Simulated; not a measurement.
# HfB2/GaN/NbN: conductance against the thickness of the layer

Wanted: T(E), the conductance and its decay constant for HfB2/GaN/NbN. The lower electrode is HfB2 AlB2(0001), the upper one NbN rock salt(111); the barrier is GaN zinc blende(111) (whole bilayers). In the first transport cell, after relaxation, the nearest pair of electrode and barrier is Hf–N at 2.09 Å, along the normal, at the lower face and Nb–Ga at 3.04 Å, at a slant, at the upper one. All share a net of side 3.217 Å, which strains the lower electrode by +2.1 %, the upper one by +2.9 % and the barrier by +0.0 %, against typed lattice constants near PBE's. The first steps treat the bulk electrodes alone.

Program: an electronic-structure code. Level of theory: PBE DFT, plane waves, PAW files, in the first sound run; inputs show where later runs differ. Results are calculated unless marked as measured.

## 1. The starting structure

Symmetry: P6/mmm, No. 191, hexagonal system. The conventional cell has a = 3.217 Å, b = 3.217 Å, c = 3.438 Å, α = 90.00°, β = 90.00°, γ = 120.00°. Nearest to Hf lie 12 B at 2.53 Å. Nearest to B lie 3 B at 1.86 Å and 6 Hf at 2.53 Å. Farther neighbours are not listed.

## 2. The strained electrode, 3 atoms, electrode HfB2 AlB2(0001)

The electrode is held to the junction's net and relaxed along the normal; its spacing is used for the ideal lead layers.

input.yaml

```yaml
crystal:
  lattice:
    - [3.217, 0.0, 0.0]
    - [-1.6085, 2.786003724, 0.0]
    - [0.0, 0.0, 3.4380377778]
  atoms:
    - { symbol: Hf, position: [0.0, 0.0, 0.0] }
    - { symbol: B, position: [0.3333333333, 0.6666666667, 0.5] }
    - { symbol: B, position: [0.6666666667, 0.3333333333, 0.5] }
kpoints:
  mp_grid: { grid: [12, 12, 9] }
scf:
  occupations: { method: fermi_dirac, width: 0.1 }
  max_iter: 150
hamiltonian:
  xc: pbe
relax:
  f_tol: 0.01
  max_steps: 40
  cell: { fix: [a, b, angles] }
```

Started as:

```console
$ dft run input.yaml --threads 4 --pin off --max-ram 10240MiB --backend cpu --events-out ev --progress --plain --runs-dir out
```

Numbers of over 12 decimals in the logs are rounded to 6 here.

Log:

```text
Engine: dft, aarch64-unknown-linux-gnu
Pseudopotentials: kind: paw
Pseudopotential: Hf, paw, valence charge 26, recommended cutoff 420 eV (normal), Hf.paw
Pseudopotential: B, paw, valence charge 3, recommended cutoff 420 eV (normal), B.paw
Functional definition: PBE
  parameter kappa = 0.804
  parameter beta = 0.066725
  exchange = pbe_x(kappa = kappa, mu = beta*pi^2/3)
  correlation = pbe_c(beta = beta)
Crystal: 3 atoms, lattice volume = 30.814 Å³
Basis set: ecut = 420 eV, 623 PW (Γ), exchange–correlation on 48×48×48 points (8 copies of the dense FFT grid, shifted against one another)
Bands: 20, of which v1, the nominal top of the filled ones, is band 16 counted from 1 (15 counted from 0)
Symmetry: 24 space group operations
Space group: P6/mmm (ITA 191), of the structure as read, at distance tolerance 3.1e-5 Å
k-points: 95 of 1296
Non-local potential: Hf, projectors of the file, l = 0: 3, l = 1: 2, l = 2: 2, l = 3: 3
Non-local potential: B, projectors of the file, l = 0: 2, l = 1: 2, l = 2: 1
PAW form: soft (Blöchl's): semilocal exchange-correlation on the pseudo side does not see the compensation charge
PAW one-centre angular grid: Hf, 590 points (default); XC on 64 Gauss nodes
PAW one-centre angular grid: B, 110 points (default); XC on 64 Gauss nodes
Initial density: superposition of atomic densities (neutral atoms: chi_scale 0, normalization atom), corrected by the library's trained network
Initial wavefunctions: pseudopotential atomic-orbital guess
Functional: x = pbe(κ = 0.804, μ = 0.219515), c = pbe(β = 0.066725)
SCF iter   1: F=—  HF=-16036.166491 eV  |F-HF|=—  |Δ(HF+E_count)|=         —  Δρ=2.22e-3  dr2=2.32e-3  ethr=1.77e-3  ⟨swp⟩=4.0  Hψ=7327  notcnv=0
preconditioner: auto → none  [metal: Δε(μ)=0.132 eV  Ē_g=17.330 eV  σ=0.100 eV  W_gap=0.31  n_scr=8 (ndim 8)  ℏωp=36.6 eV  f_vac=0.000  D(μ)=0.25/eV (n_scr^D=0)  sad-step TF]
SCF iter   2: F=—  HF=-16036.166112 eV  |F-HF|=—  |Δ(HF+E_count)|=   3.79e-4  Δρ=1.29e-3  dr2=8.87e-4  ethr=7.25e-6  ⟨swp⟩=2.0  Hψ=3115  notcnv=0
SCF iter   3: F=—  HF=-16036.165879 eV  |F-HF|=—  |Δ(HF+E_count)|=   2.33e-4  Δρ=3.89e-4  dr2=6.30e-5  ethr=2.77e-6  ⟨swp⟩=2.0  Hψ=2586  notcnv=0
SCF iter   4: F=—  HF=-16036.165859 eV  |F-HF|=—  |Δ(HF+E_count)|=   2.03e-5  Δρ=8.28e-5  dr2=2.34e-6  ethr=1.97e-7  ⟨swp⟩=2.0  Hψ=3443  notcnv=0
SCF iter   5: F=—  HF=-16036.165857 eV  |F-HF|=—  |Δ(HF+E_count)|=   1.74e-6  Δρ=2.33e-5  dr2=1.67e-7  ethr=7.30e-9  ⟨swp⟩=2.0  Hψ=3321  notcnv=0
SCF iter   6: F=-16036.165857 eV  HF=-16036.165857 eV  |F-HF|=1.09e-9  |Δ(HF+E_count)|=   6.86e-8  Δρ=2.97e-6  dr2=1.67e-9  ethr=3.13e-10  ⟨swp⟩=4.6  Hψ=7290  notcnv=0
SCF 1 converged in 6 iterations: F = -16036.165857 eV  dr2 = 1.67e-9
  greatest PAW one-centre occupation: 0.998 electrons in one spin orbital (limit 2), on the Hf atom at site 0 (counted from 0), in its partial waves of l = 0
relax step   1: F+E_penalty+E_count = -16036.16585676 eV  Δ(F+E_penalty+E_count) = +0.000e0 eV  max|allowed force component| = 1.480e-16 eV/Å  Δτ_max = 0.0000 Å  P = -7.864 GPa  Ω = 30.814 Å³  fix = [a, b, alpha, beta, gamma]  reactions: a -12.247, b -12.247 GPa  (6 SCF iters, dr2 threshold 1.00e-7 eV, accepted)
Crystal: 3 atoms, lattice volume = 30.936 Å³
Initial density: handed on by an earlier stage of this run
Initial wavefunctions: those handed on with the density
iter 1 solved again at ethr=1.84e-7 eV; its pass at ethr=3.10e-3 eV (dr2=5.88e-5 eV) is discarded
SCF iter   1: F=—  HF=-16036.165774 eV  |F-HF|=—  |Δ(HF+E_count)|=         —  Δρ=4.09e-4  dr2=6.44e-5  ethr=1.84e-7  ⟨swp⟩=2.2  Hψ=10296  notcnv=0
preconditioner: auto → none  [metal: Δε(μ)=0.069 eV  Ē_g=17.329 eV  σ=0.100 eV  W_gap=0.17  n_scr=8 (ndim 8)  ℏωp=36.6 eV  f_vac=0.000  D(μ)=0.25/eV (n_scr^D=0)]
SCF iter   2: F=—  HF=-16036.165777 eV  |F-HF|=—  |Δ(HF+E_count)|=   2.59e-6  Δρ=1.70e-4  dr2=9.27e-6  ethr=1.84e-7  ⟨swp⟩=2.0  Hψ=3379  notcnv=0
SCF iter   3: F=—  HF=-16036.165774 eV  |F-HF|=—  |Δ(HF+E_count)|=   2.43e-6  Δρ=8.13e-5  dr2=9.99e-7  ethr=2.90e-8  ⟨swp⟩=2.0  Hψ=3054  notcnv=0
SCF iter   4: F=-16036.165774 eV  HF=-16036.165774 eV  |F-HF|=7.84e-8  |Δ(HF+E_count)|=   6.60e-8  Δρ=3.62e-5  dr2=2.45e-7  ethr=9.37e-10  ⟨swp⟩=4.6  Hψ=7106  notcnv=0
SCF 2 converged in 4 iterations: F = -16036.165774 eV  dr2 = 2.45e-7
relax step   2: F+E_penalty+E_count = -16036.16577432 eV  Δ(F+E_penalty+E_count) = +8.244e-5 eV  max|allowed force component| = 6.168e-17 eV/Å  Δτ_max = 0.0000 Å  P = -8.692 GPa  Ω = 30.936 Å³  energy of the carried Pulay correction = -1.360e-4 eV  fix = [a, b, alpha, beta, gamma]  reactions: a -12.660, b -12.660 GPa  (4 SCF iters, dr2 threshold 3.00e-7 eV, accepted)
Crystal: 3 atoms, lattice volume = 30.881 Å³
iter 1 solved again at ethr=2.83e-8 eV; its pass at ethr=3.10e-3 eV (dr2=9.05e-6 eV) is discarded
SCF iter   1: F=—  HF=-16036.165952 eV  |F-HF|=—  |Δ(HF+E_count)|=         —  Δρ=1.58e-4  dr2=1.03e-5  ethr=2.83e-8  ⟨swp⟩=2.3  Hψ=10266  notcnv=0
preconditioner: auto → none  [metal: Δε(μ)=0.104 eV  Ē_g=17.328 eV  σ=0.100 eV  W_gap=0.25  n_scr=8 (ndim 8)  ℏωp=36.6 eV  f_vac=0.000  D(μ)=0.25/eV (n_scr^D=0)]
SCF iter   2: F=—  HF=-16036.165970 eV  |F-HF|=—  |Δ(HF+E_count)|=   1.82e-5  Δρ=6.32e-5  dr2=1.50e-6  ethr=2.83e-8  ⟨swp⟩=2.0  Hψ=3422  notcnv=0
SCF iter   3: F=-16036.165970 eV  HF=-16036.165970 eV  |F-HF|=9.68e-8  |Δ(HF+E_count)|=   4.81e-7  Δρ=3.02e-5  dr2=1.44e-7  ethr=9.37e-10  ⟨swp⟩=4.8  Hψ=7360  notcnv=0
SCF 3 converged in 3 iterations: F = -16036.165970 eV  dr2 = 1.44e-7
relax step   3: F+E_penalty+E_count = -16036.16596950 eV  Δ(F+E_penalty+E_count) = -1.952e-4 eV  max|allowed force component| = 1.665e-16 eV/Å  Δτ_max = 0.0000 Å  P = -8.319 GPa  Ω = 30.881 Å³  energy of the carried Pulay correction = -7.411e-5 eV  fix = [a, b, alpha, beta, gamma]  reactions: a -12.474, b -12.474 GPa  (3 SCF iters, dr2 threshold 3.00e-7 eV, accepted)
Initial wavefunctions: pseudopotential atomic-orbital guess (no wavefunctions were taken with the density)
iter 1 solved again at ethr=6.38e-9 eV; its pass at ethr=3.10e-3 eV (dr2=2.04e-6 eV) is discarded
SCF iter   1: F=—  HF=-16036.166029 eV  |F-HF|=—  |Δ(HF+E_count)|=         —  Δρ=3.01e-5  dr2=1.46e-7  ethr=6.38e-9  ⟨swp⟩=3.7  Hψ=13564  notcnv=0
preconditioner: auto → none  [metal: Δε(μ)=0.103 eV  Ē_g=17.329 eV  σ=0.100 eV  W_gap=0.25  n_scr=8 (ndim 8)  ℏωp=36.6 eV  f_vac=0.000  D(μ)=0.25/eV (n_scr^D=0)]
SCF iter   2: F=—  HF=-16036.166050 eV  |F-HF|=—  |Δ(HF+E_count)|=   2.14e-5  Δρ=1.44e-5  dr2=4.23e-8  ethr=4.55e-10  ⟨swp⟩=2.0  Hψ=3443  notcnv=0
SCF iter   3: F=—  HF=-16036.166050 eV  |F-HF|=—  |Δ(HF+E_count)|=   4.94e-9  Δρ=6.85e-6  dr2=7.28e-9  ethr=1.32e-10  ⟨swp⟩=2.0  Hψ=3270  notcnv=0
SCF iter   4: F=—  HF=-16036.166050 eV  |F-HF|=—  |Δ(HF+E_count)|=  3.31e-10  Δρ=1.17e-6  dr2=1.78e-10  ethr=2.28e-11  ⟨swp⟩=2.0  Hψ=3441  notcnv=0
SCF iter   5: F=-16036.166050 eV  HF=-16036.166050 eV  |F-HF|=1.82e-11  |Δ(HF+E_count)|=  5.82e-11  Δρ=3.14e-7  dr2=2.36e-11  ethr=1.00e-12  ⟨swp⟩=6.0  Hψ=9427  notcnv=0
SCF 4 converged in 5 iterations: F = -16036.166050 eV  dr2 = 2.36e-11
relax step   4: F+E_penalty+E_count = -16036.16604996 eV  Δ(F+E_penalty+E_count) = -8.046e-5 eV  max|allowed force component| = 1.665e-16 eV/Å  Δτ_max = 0.0000 Å  P = -8.315 GPa  Ω = 30.881 Å³  fix = [a, b, alpha, beta, gamma]  reactions: a -12.472, b -12.472 GPa  stress off target by 2.69e-4 GPa on what of the cell is left free  SCF on the basis re-selected at this cell (its energy is not comparable with the rows above)  (5 SCF iters)
basis re-selected at this cell: Δ(F+E_penalty+E_count) = -8.046e-5 eV, ΔP = +0.004 GPa vs the last step (what re-selecting the basis moved, of the pressure what is left beyond the Pulay correction that the steps carried, after the strain that the cell walked since its last selection, with what the two solves' SCF thresholds leave and, on support functions, any second-order correction that the steps lacked; it is no m [...]
SCF converged after 5 iterations
Free energy (F): -16036.166050 eV
Harris-Foulkes:  -16036.166050 eV  (|F-HF|=1.82e-11)
Internal energy: -16036.157321 eV  (E = F + TS)
E sigma→0 (E₀):  -16036.161685 eV
Entropy (-TS):   -0.008729 eV (-2.910 meV/atom)
Fermi energy:    19.785766 eV
--- Per-component energies (eV) ---
  E_band       = 102.320778
  E_kinetic    = 521.881346
  E_local      = -5363.349504  (includes V_loc(G=0)·N_el)
  E_nonlocal   = -1222.351264
  E_hartree    = 2546.510747
  E_xc         = -365.657681
  E_vxc        = -344.539232  (∫ρ·V_xc dr)
  E_paw        = -7084.780778  (= ΣΔE_a)
  E_vpaw       = 1417.657884  (= ΣTr[D̂ρ^β])
  E_aug_tail   = -0.000008  (compensation charges beyond the density's cutoff)
  E_ewald      = -5068.410180
  E_smearing   = -0.008729  (= −TS)
  E_closure    = 0.000000  (closes the sum)
  Σ components = -16036.166050   (vs F -16036.166050, Δ=0.00e0)
--- Forces (eV/Å), atoms counted from 1 ---
  atom   1  Hf     0.00000000    -0.00000000     0.00000000
  atom   2  B      0.00000000    -0.00000000     0.00000000
  atom   3  B     -0.00000000     0.00000000     0.00000000
  max |Σ_I F_I| component: 7.40e-17 eV/Å
--- Stress (GPa, compression-positive) ---
      -12.471916       0.000000       0.000000
       -0.000000     -12.471916       0.000000
        0.000000       0.000000      -0.000269
  P = ⅓ Tr σ = -8.3147 GPa (-83.147 kbar)
--- Relaxed structure (3 steps of the walk, 3 accepted, 1 SCFs on fresh bases) ---
  F+E_penalty+E_count = -16036.16604996 eV   max|allowed force component| = 1.665e-16 eV/Å   (the final SCF, on the basis selected at the relaxed cell)
  cell:  # Å, volume = 30.8805 Å³
    - [3.217000, 0, 0.0]
    - [-1.608500, 2.786004, 0.0]
    - [0.0, 0.0, 3.445497]
  atoms:
    - { symbol: Hf, position: [0, 0, 0.0] }
    - { symbol: B, position: [0.333333, 0.666667, 0.5] }
    - { symbol: B, position: [0.666667, 0.333333, 0.5] }
```

It took 2.9 s on 4 threads of Arm Neoverse V1, shared host; peak memory 0.32 GiB; 10 s of CPU time.

The steps of the relaxation:

```tsv
step	energy less that of the first step (eV)	largest force component (eV/Å)	pressure (GPa)	volume (Å³)
1	0.0000	0.0000	-7.86	30.81
2	0.0001	0.0000	-8.69	30.94
3	-0.0001	0.0000	-8.32	30.88
4*	-0.0002	0.0000	-8.31	30.88
```

Relaxation steps marked * repeat the geometry before them on a plane-wave basis chosen anew for their cell, so energy and pressure can jump there.

The run keeps the 24 symmetry operations that it works with, so distortions that break them were not tested.

```tsv
conventional cell, symmetrised	before	after	change
a (Å)	3.217	3.217	+0.0 %
b (Å)	3.217	3.217	+0.0 %
c (Å)	3.438	3.445	+0.2 %
volume (Å³/atom)	10.27	10.29	+0.2 %
```

Final coordinates:

```xyz
3
Lattice="3.2170 0.0000 0.0000 -1.6085 2.7860 0.0000 0.0000 0.0000 3.4455" Properties=species:S:1:pos:R:3 pbc="T T T"
Hf    0.0000    0.0000    0.0000
B     0.0000    1.8573    1.7227
B     1.6085    0.9287    1.7227
```

Numbers from this step:

| Quantity | Value |
| --- | --- |
| free energy | -16036.1660 eV |
| Fermi energy | 19.79 eV |
| pressure | -8.315 GPa |

The cell grew by 0.2 % in volume.

## 3. The strained electrode, 6 atoms, electrode NbN rock salt(111)

System of this step: NbN. Symmetry: R-3m, No. 166, trigonal system. Conventional cell: a = 3.217 Å, b = 3.217 Å, c = 7.499 Å, α = 90.00°, β = 90.00°, γ = 120.00°. Nearest to Nb lie 6 N at 2.24 Å. Nearest to N lie 6 Nb at 2.24 Å. Farther neighbours and most contacts between anions are not listed.

The electrode is held to the junction's net and relaxed along the normal; its spacing is used for the ideal lead layers.

input.yaml, the sections that differ from step 2:

```yaml
crystal:
  lattice:
    - [3.217, 0.0, 0.0]
    - [-1.6085, 2.786003724, 0.0]
    - [0.0, 0.0, 7.4986238163]
  atoms:
    - { symbol: Nb, position: [0.0, 0.0, 0.0] }
    - { symbol: "N", position: [0.3333333333, 0.6666666667, 0.1666666667] }
    - { symbol: Nb, position: [0.6666666667, 0.3333333333, 0.3333333333] }
    - { symbol: "N", position: [0.0, 0.0, 0.5] }
    - { symbol: Nb, position: [0.3333333333, 0.6666666667, 0.6666666667] }
    - { symbol: "N", position: [0.6666666667, 0.3333333333, 0.8333333333] }
kpoints:
  mp_grid: { grid: [12, 12, 4] }
# scf, hamiltonian, relax: as in step 2
```

Log:

```text
[...]
Crystal: 6 atoms, lattice volume = 67.207 Å³
Basis set: ecut = 420 eV, 1345 PW (Γ), exchange–correlation on 48×48×108 points (8 copies of the dense FFT grid, shifted against one another)
Bands: 33, of which v1, the nominal top of the filled ones, is band 27 counted from 1 (26 counted from 0)
Symmetry: 36 space group operations
[...]
k-points: 69 of 576
[...]
SCF iter   1: F=—  HF=-14814.548710 eV  |F-HF|=—  |Δ(HF+E_count)|=         —  Δρ=2.24e-3  dr2=1.38e-3  ethr=1.77e-3  ⟨swp⟩=5.3  Hψ=20032  notcnv=0  defer=6
automatic band count: the SCF goes on with 39 bands, as 33 were too few: the levels above may hold too much charge
[...]
SCF iter   2: F=—  HF=-14814.548223 eV  |F-HF|=—  |Δ(HF+E_count)|=   4.86e-4  Δρ=1.40e-3  dr2=6.69e-4  ethr=2.55e-6  ⟨swp⟩=2.0  Hψ=4582  notcnv=0  defer=7
[...]
SCF iter   6: F=-14814.548477 eV  HF=-14814.548477 eV  |F-HF|=1.13e-9  |Δ(HF+E_count)|=   3.89e-8  Δρ=2.25e-6  dr2=1.64e-9  ethr=1.71e-10  ⟨swp⟩=2.0  Hψ=8925  notcnv=0
SCF 1 converged in 6 iterations: F = -14814.548477 eV  dr2 = 1.64e-9
[...]
relax step   1: F+E_penalty+E_count = -14814.54847653 eV  Δ(F+E_penalty+E_count) = +0.000e0 eV  max|allowed force component| = 2.008e-27 eV/Å  Δτ_max = 0.0000 Å  P = -10.043 GPa  Ω = 67.207 Å³  fix = [a, b, alpha, beta, gamma]  reactions: a -12.856, b -12.856 GPa  (6 SCF iters, dr2 threshold 1.00e-7 eV, accepted)
Crystal: 6 atoms, lattice volume = 66.014 Å³
Bands: 39, of which v1, the nominal top of the filled ones, is band 27 counted from 1 (26 counted from 0)
[...]
SCF iter   6: F=-14814.557873 eV  HF=-14814.557873 eV  |F-HF|=3.78e-10  |Δ(HF+E_count)|=   1.56e-9  Δρ=1.53e-6  dr2=1.48e-9  ethr=5.79e-11  ⟨swp⟩=1.6  Hψ=7381  notcnv=0
SCF 2 converged in 6 iterations: F = -14814.557873 eV  dr2 = 1.48e-9
relax step   2: F+E_penalty+E_count = -14814.55787309 eV  Δ(F+E_penalty+E_count) = -9.397e-3 eV  max|allowed force component| = 6.033e-27 eV/Å  Δτ_max = 0.0000 Å  P = -5.068 GPa  Ω = 66.014 Å³  energy of the carried Pulay correction = +3.059e-3 eV  fix = [a, b, alpha, beta, gamma]  reactions: a -8.990, b -8.990 GPa  (6 SCF iters, dr2 threshold 6.00e-7 eV, accepted)
Crystal: 6 atoms, lattice volume = 66.474 Å³
[...]
SCF iter   6: F=-14814.560602 eV  HF=-14814.560602 eV  |F-HF|=1.20e-10  |Δ(HF+E_count)|=  1.75e-10  Δρ=7.89e-7  dr2=3.66e-10  ethr=1.16e-11  ⟨swp⟩=1.0  Hψ=7108  notcnv=0
SCF 3 converged in 6 iterations: F = -14814.560602 eV  dr2 = 3.66e-10
relax step   3: F+E_penalty+E_count = -14814.56060200 eV  Δ(F+E_penalty+E_count) = -2.729e-3 eV  max|allowed force component| = 9.462e-27 eV/Å  Δτ_max = 0.0000 Å  P = -7.044 GPa  Ω = 66.474 Å³  energy of the carried Pulay correction = +1.872e-3 eV  fix = [a, b, alpha, beta, gamma]  reactions: a -10.545, b -10.545 GPa  (6 SCF iters, dr2 threshold 6.00e-7 eV, accepted)
[...]
relax step   4: F+E_penalty+E_count = -14814.55894640 eV  Δ(F+E_penalty+E_count) = +1.656e-3 eV  max|allowed force component| = 3.721e-26 eV/Å  Δτ_max = 0.0000 Å  P = -7.084 GPa  Ω = 66.474 Å³  fix = [a, b, alpha, beta, gamma]  reactions: a -10.567, b -10.567 GPa  stress off target by 1.16e-1 GPa on what of the cell is left free  SCF on the basis re-selected at this cell (its energy is not comparable with the rows above)  (8 SCF iters)
[...]
relax step   5: F+E_penalty+E_count = -14814.55900200 eV  Δ(F+E_penalty+E_count) = -5.560e-5 eV  max|allowed force component| = 5.657e-26 eV/Å  Δτ_max = 0.0000 Å  P = -7.004 GPa  Ω = 66.455 Å³  energy of the carried Pulay correction = +4.867e-5 eV  fix = [a, b, alpha, beta, gamma]  reactions: a -10.506, b -10.506 GPa  (6 SCF iters, dr2 threshold 3.36e-8 eV, accepted)
[...]
SCF iter   1: F=—  HF=-14814.558952 eV  |F-HF|=—  |Δ(HF+E_count)|=         —  Δρ=2.23e-6  dr2=7.56e-10  ethr=1.04e-7  ⟨swp⟩=2.6  Hψ=16380  notcnv=0
eigensolver tolerance schedule: the retry pair's looser diagonalisation over-reported the residual by 74312.23 of it (diagonalisation noise at an unbounded share of the residual, at the tolerance the schedule requests for it); recorded, not acted on — ethr = c·dr2/N_el stays at c = 1.0e-1
[...]
SCF iter   2: F=—  HF=-14814.558947 eV  |F-HF|=—  |Δ(HF+E_count)|=   4.05e-6  Δρ=9.88e-7  dr2=7.58e-11  ethr=1.40e-12  ⟨swp⟩=3.3  Hψ=6387  notcnv=0
[...]
SCF iter   7: F=-14814.558947 eV  HF=-14814.558947 eV  |F-HF|=1.82e-12  |Δ(HF+E_count)|=  3.64e-12  Δρ=1.61e-10  dr2=1.73e-17  ethr=1.00e-12  ⟨swp⟩=1.2  Hψ=5674  notcnv=0
SCF 6 converged in 7 iterations: F = -14814.558947 eV  dr2 = 1.73e-17
relax step   6: F+E_penalty+E_count = -14814.55894747 eV  Δ(F+E_penalty+E_count) = +5.453e-5 eV  max|allowed force component| = 5.385e-26 eV/Å  Δτ_max = 0.0000 Å  P = -7.005 GPa  Ω = 66.455 Å³  fix = [a, b, alpha, beta, gamma]  reactions: a -10.506, b -10.506 GPa  stress off target by 2.95e-3 GPa on what of the cell is left free  SCF on the basis re-selected at this cell (its energy is not comparable with the rows above)  (7 SCF iters)
[...]
SCF converged after 7 iterations
Free energy (F): -14814.558947 eV
[...]
Internal energy: -14814.451646 eV  (E = F + TS)
E sigma→0 (E₀):  -14814.505297 eV
Entropy (-TS):   -0.107301 eV (-17.884 meV/atom)
Fermi energy:    19.586295 eV
[...]
--- Stress (GPa, compression-positive) ---
      -10.505608       0.000000      -0.000000
        0.000000     -10.505608      -0.000000
       -0.000000      -0.000000      -0.002946
  P = ⅓ Tr σ = -7.0047 GPa (-70.047 kbar)
--- Relaxed structure (4 steps of the walk, 4 accepted, 2 SCFs on fresh bases) ---
[...]
cell:  # Å, volume = 66.4552 Å³
    - [3.217000, 0, 0]
    - [-1.608500, 2.786004, 0]
    - [0, 0, 7.414744]
  atoms:
    - { symbol: Nb, position: [0, 0, 0] }
    - { symbol: N, position: [0.333333, 0.666667, 0.166667] }
    - { symbol: Nb, position: [0.666667, 0.333333, 0.333333] }
    - { symbol: N, position: [0, 0, 0.5] }
    - { symbol: Nb, position: [0.333333, 0.666667, 0.666667] }
    - { symbol: N, position: [0.666667, 0.333333, 0.833333] }
```

Elapsed: 12 s, on 4 threads; peak memory 0.41 GiB.

The steps of the relaxation:

```tsv
step	energy less that of the first step (eV)	largest force component (eV/Å)	pressure (GPa)	volume (Å³)
1	0.0000	0.0000	-10.04	67.21
2	-0.0094	0.0000	-5.07	66.01
3	-0.0121	0.0000	-7.04	66.47
4*	-0.0105	0.0000	-7.08	66.47
5	-0.0105	0.0000	-7.00	66.46
6*	-0.0105	0.0000	-7.00	66.46
```

Relaxation steps marked * repeat the geometry before them on a plane-wave basis chosen anew for their cell, so energy and pressure can jump there.

Forces are held to the 36 operations that the run works with; a distortion that breaks them can't arise in this run.

```tsv
conventional cell, symmetrised	before	after	change
a (Å)	3.217	3.217	+0.0 %
b (Å)	3.217	3.217	+0.0 %
c (Å)	7.499	7.415	-1.1 %
volume (Å³/atom)	11.20	11.08	-1.1 %
```

Final coordinates:

```xyz
6
Lattice="3.2170 0.0000 0.0000 -1.6085 2.7860 0.0000 0.0000 0.0000 7.4147" Properties=species:S:1:pos:R:3 pbc="T T T"
Nb    0.0000    0.0000    0.0000
N     0.0000    1.8573    1.2358
Nb    1.6085    0.9287    2.4716
N     0.0000    0.0000    3.7074
Nb    0.0000    1.8573    4.9432
N     1.6085    0.9287    6.1790
```

Numbers from this step:

```
free energy  : -14814.5589 eV
Fermi energy : 19.59 eV
pressure     : -7.005 GPa
```

[end of part 1 of 7]

[Logs are printed without paths, hosts, clocks, repeated set-up lines and the standing remarks that a program may print on its own settings, such as how far it seeks lower states.]

[Hosts, paths, dates, database ids (printed as entryN), source tags and the programs' standing remarks are cut or masked in the printed files.]
